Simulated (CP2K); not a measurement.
# Core excitations of trifluoromethylacetaldehyde, part 3 of 3

Where do the core excitations of trifluoromethylacetaldehyde lie (C K edge), and which settings decide that?

CP2K 2026.2; core excitations of trifluoromethylacetaldehyde by linear-response TDDFT with core-valence separation.

So far. Step 5 (Another functional, C K edge): Against PBEh(45%) in aug-cc-pVDZ, the leading lines move by -0.01 eV (C2, to 281.63), +2.03 eV (C3, to 287.03) and +2.12 eV (C4, to 291.98); the strength of C2's goes from 0.0685 to 0.0370. The next line of C2 over the strength cut lies 4.20 eV higher, against 5.56. Step 6 (GW2X on another functional, C K edge): Against PBEh(45%) in aug-cc-pVDZ, the leading lines move by +4.54 eV (C2, to 286.18), +6.00 eV (C3, to 291.00) and +6.63 eV (C4, to 296.49).

## Step 7: Another basis, C K edge

Level of this step: core excitations by linear-response TDDFT with core-valence separation, all-electron GAPW, PBEh(45%) (CP2K).

Changed: basis from aug-cc-pVDZ to pc-1.

run.inp

```
&GLOBAL
  PROJECT mol
  RUN_TYPE ENERGY
  PRINT_LEVEL LOW
  PREFERRED_DIAG_LIBRARY SCALAPACK
&END GLOBAL
&FORCE_EVAL
  &DFT
    BASIS_SET_FILE_NAME EMSL_BASIS_SETS
    POTENTIAL_FILE_NAME POTENTIAL
    AUTO_BASIS RI_XAS MEDIUM
    CHARGE 0
    &MGRID
      CUTOFF 300
      REL_CUTOFF 50
      NGRIDS 5
    &END MGRID
    &QS
      METHOD GAPW
    &END QS
    &POISSON
      PERIODIC NONE
      PSOLVER WAVELET
    &END POISSON
    &SCF
      SCF_GUESS ATOMIC
      EPS_SCF 1.0E-07
      MAX_SCF 60
    &END SCF
    &XC
      &XC_FUNCTIONAL
        &HYB_GGA_XC_PBEH
          _BETA 0.45
        &END HYB_GGA_XC_PBEH
      &END XC_FUNCTIONAL
      &HF
        FRACTION 0.45
        &MEMORY
          MAX_MEMORY 4800
        &END MEMORY
      &END HF
    &END XC
    &XAS_TDP
      &DONOR_STATES
        DEFINE_EXCITED BY_INDEX
        ATOM_LIST 2 3 4
        STATE_TYPES 1s 1s 1s
        N_SEARCH 7
        LOCALIZE
      &END DONOR_STATES
      TAMM_DANCOFF T
      N_EXCITED 30
      GRID C 150 200
      &KERNEL
        RI_REGION 3
        &XC_FUNCTIONAL
          &HYB_GGA_XC_PBEH
            _BETA 0.45
          &END HYB_GGA_XC_PBEH
        &END XC_FUNCTIONAL
        &EXACT_EXCHANGE
          FRACTION 0.45
        &END EXACT_EXCHANGE
      &END KERNEL
    &END XAS_TDP
    &LOCALIZE
    &END LOCALIZE
  &END DFT
  &SUBSYS
    &CELL
      ABC 13 13 13
      PERIODIC NONE
    &END CELL
    &TOPOLOGY
      &CENTER_COORDINATES
      &END CENTER_COORDINATES
    &END TOPOLOGY
    &COORD
      O     2.392965    0.171363   -0.576719
      C     1.390436    0.335131    0.088929
      C     0.195617   -0.593815   -0.002792
      C    -1.112455    0.158010   -0.076952
      F    -2.164025   -0.714642   -0.126703
      F    -1.278163    0.967482    1.023282
      F    -1.187157    0.965942   -1.185451
      H     1.308125    1.173446    0.819462
      H     0.296983   -1.252605   -0.872457
      H     0.157676   -1.210311    0.909401
    &END COORD
    &KIND O
      BASIS_SET pc-1
      POTENTIAL ALL
    &END KIND
    &KIND C
      BASIS_SET pc-1
      POTENTIAL ALL
    &END KIND
    &KIND F
      BASIS_SET pc-1
      POTENTIAL ALL
    &END KIND
    &KIND H
      BASIS_SET pc-1
      POTENTIAL ALL
    &END KIND
  &END SUBSYS
&END FORCE_EVAL
```

Launch:

```sh
> OMP_NUM_THREADS=2 cp2k.psmp -i run.inp -o run.out
```

Numbers of over 12 decimals in the logs are rounded to 6 here.

The log of the run:

```text
 [... SCF ...]
 Total energy:                                              -490.276517
 [...]
  # Start of calculations for donor state of type 1s for atom   3 of kind C
    The following localized MO(s) have been associated with the donor state(s)
    based on the overlap with the components of a minimal STO basis:
                                             Spin   MO index     overlap(sum)
                                                1          7          0.99810
[...]
Mulliken population analysis retricted to the associated MO(s) yields:
                                                  Spin  MO index     charge
                                                     1         6      1.000
    Calculations done:
    First singlet XAS excitation energy (eV):                281.332130
  !===========================================================================!
  !     End of TDDFPT driven X-rays absorption spectroscopy calculations      !
  !===========================================================================!
 ENERGY| Total FORCE_EVAL ( QS ) energy [hartree]           -490.276517
```

Wall time 48 s (2 threads of Arm Neoverse V1, shared host); peak memory 1.3 GiB.

Against PBEh(45%) in aug-cc-pVDZ, the leading lines move by -0.31 eV (C2, to 281.33), +0.06 eV (C3, to 285.06) and -0.19 eV (C4, to 289.67); the strength of C2's goes from 0.0685 to 0.0734. The next line of C2 over the strength cut lies 6.15 eV higher, against 5.56.

| atom | energy (eV) | states | strength, one atom |
| --- | --- | --- | --- |
| C2 (bonded to C, O and H) | 281.33 | 1 | 0.0734 |
|  | 287.48 | 1 | 0.0246 |
|  | 288.65 | 1 | 0.0027 |
|  | 289.02 | 1 | 0.0147 |
| C3 (bonded to 2 C and 2 H) | 285.06 | 1 | 0.0278 |
|  | 285.40 | 1 | 0.0330 |
|  | 286.19 | 1 | 0.0233 |
|  | 287.68 | 1 | 0.0076 |
| C4 (bonded to C and 3 F) | 289.67 | 1 | 0.0693 |
|  | 289.85 | 1 | 0.0974 |
|  | 290.44 | 1 | 0.0496 |
|  | 291.89 | 1 | 0.0535 |

## Step 8: Full TDDFT, C K edge

Changed: the Tamm–Dancoff approximation dropped. The orbitals of the earlier run with this functional and basis are copied in, so most of the SCF is skipped.

run.inp

```
&GLOBAL
  PROJECT mol
  RUN_TYPE ENERGY
  PRINT_LEVEL LOW
  PREFERRED_DIAG_LIBRARY SCALAPACK
&END GLOBAL
&FORCE_EVAL
  &DFT
    BASIS_SET_FILE_NAME EMSL_BASIS_SETS
    POTENTIAL_FILE_NAME POTENTIAL
    AUTO_BASIS RI_XAS MEDIUM
    CHARGE 0
    &MGRID
      CUTOFF 300
      REL_CUTOFF 50
      NGRIDS 5
    &END MGRID
    &QS
      METHOD GAPW
    &END QS
    &POISSON
      PERIODIC NONE
      PSOLVER WAVELET
    &END POISSON
    &SCF
      SCF_GUESS RESTART
      EPS_SCF 1.0E-07
      MAX_SCF 60
    &END SCF
    &XC
      &XC_FUNCTIONAL
        &HYB_GGA_XC_PBEH
          _BETA 0.45
        &END HYB_GGA_XC_PBEH
      &END XC_FUNCTIONAL
      &HF
        FRACTION 0.45
        &MEMORY
          MAX_MEMORY 4800
        &END MEMORY
      &END HF
    &END XC
    &XAS_TDP
      &DONOR_STATES
        DEFINE_EXCITED BY_INDEX
        ATOM_LIST 2 3 4
        STATE_TYPES 1s 1s 1s
        N_SEARCH 7
        LOCALIZE
      &END DONOR_STATES
      TAMM_DANCOFF F
      N_EXCITED 30
      GRID C 150 200
      &KERNEL
        RI_REGION 3
        &XC_FUNCTIONAL
          &HYB_GGA_XC_PBEH
            _BETA 0.45
          &END HYB_GGA_XC_PBEH
        &END XC_FUNCTIONAL
        &EXACT_EXCHANGE
          FRACTION 0.45
        &END EXACT_EXCHANGE
      &END KERNEL
    &END XAS_TDP
    &LOCALIZE
    &END LOCALIZE
  &END DFT
  &SUBSYS
    &CELL
      ABC 13 13 13
      PERIODIC NONE
    &END CELL
    &TOPOLOGY
      &CENTER_COORDINATES
      &END CENTER_COORDINATES
    &END TOPOLOGY
    &COORD
      O     2.392965    0.171363   -0.576719
      C     1.390436    0.335131    0.088929
      C     0.195617   -0.593815   -0.002792
      C    -1.112455    0.158010   -0.076952
      F    -2.164025   -0.714642   -0.126703
      F    -1.278163    0.967482    1.023282
      F    -1.187157    0.965942   -1.185451
      H     1.308125    1.173446    0.819462
      H     0.296983   -1.252605   -0.872457
      H     0.157676   -1.210311    0.909401
    &END COORD
    &KIND O
      BASIS_SET aug-cc-pVDZ
      POTENTIAL ALL
    &END KIND
    &KIND C
      BASIS_SET aug-cc-pVDZ
      POTENTIAL ALL
    &END KIND
    &KIND F
      BASIS_SET aug-cc-pVDZ
      POTENTIAL ALL
    &END KIND
    &KIND H
      BASIS_SET aug-cc-pVDZ
      POTENTIAL ALL
    &END KIND
  &END SUBSYS
&END FORCE_EVAL
```

The log of the run:

```text
 [... SCF ...]
 Total energy:                                              -490.455002
 [...]
  # Start of calculations for donor state of type 1s for atom   3 of kind C
    The following localized MO(s) have been associated with the donor state(s)
    based on the overlap with the components of a minimal STO basis:
                                             Spin   MO index     overlap(sum)
                                                1          7          0.99014
[...]
Mulliken population analysis retricted to the associated MO(s) yields:
                                                  Spin  MO index     charge
                                                     1         6      0.995
    Calculations done:
    First singlet XAS excitation energy (eV):                281.637359
  !===========================================================================!
  !     End of TDDFPT driven X-rays absorption spectroscopy calculations      !
  !===========================================================================!
 ENERGY| Total FORCE_EVAL ( QS ) energy [hartree]           -490.455002
```

Run time: 34 s. Hardware: 2 threads; peak memory 1.9 GiB.

Against PBEh(45%) in aug-cc-pVDZ, the leading lines stay where they were.

## Step 9: The C K edge level by level

| level | exact exchange (%) | C2 (eV) | C3 (eV) | C4 (eV) |
| --- | --- | --- | --- | --- |
| PBEh(45%) | 45 | 281.64 | 285.00 | 289.86 |
| BHandHLYP | 50 | 281.63 | 287.03 | 291.98 |
| PBEh(45%) + GW2X | 45 | 288.61 | 291.40 | 296.78 |
| BHandHLYP + GW2X | 50 | 286.18 | 291.00 | 296.49 |

Leading lines.

## Step 10: Summary of results

| Item | Value |
| --- | --- |
| C 1s ionisation energy, PBEh(45%) + GW2X | C2 296.37, C3 293.92 and C4 300.66 eV |
| C K edge, leading lines, PBEh(45%) + GW2X | C2 288.61 eV, C3 291.40 eV and C4 296.78 eV |

With GW2X the ionisation energy of C2 follows the functional less (296.37 and 296.49 eV) than the term value does (7.76 and 10.31 eV). At the C K edge the leading line of C2 moves from 281.6 eV (PBEh(45%)) to 281.6 eV (BHandHLYP); with GW2X it lies at 288.6 eV (PBEh(45%)) and 286.2 eV (BHandHLYP). At PBEh(45%) + GW2X the leading lines run from C2 (bonded to C, O and H) to C4 (bonded to C and 3 F) over 8.17 eV. Lines are vertical, at one geometry, with no vibrational structure. GW2X ionisation energies and lines can be off by 1 to 2 eV either way, and a good line position may hide errors that cancel. These values hold no scalar relativity, about 0.1 eV for C 1s. Rydberg lines, and the discretised continuum above threshold, depend on the basis and the box.

[Banner, clock and machine lines of the logs are left out without a mark of their own.]

[Logs are printed without paths, hosts, clocks, repeated set-up lines and the standing remarks that a program may print on its own settings, such as how far it seeks lower states.]

[Hosts, paths, dates, database ids (printed as entryN), source tags and the programs' standing remarks are cut or masked in the printed files.]
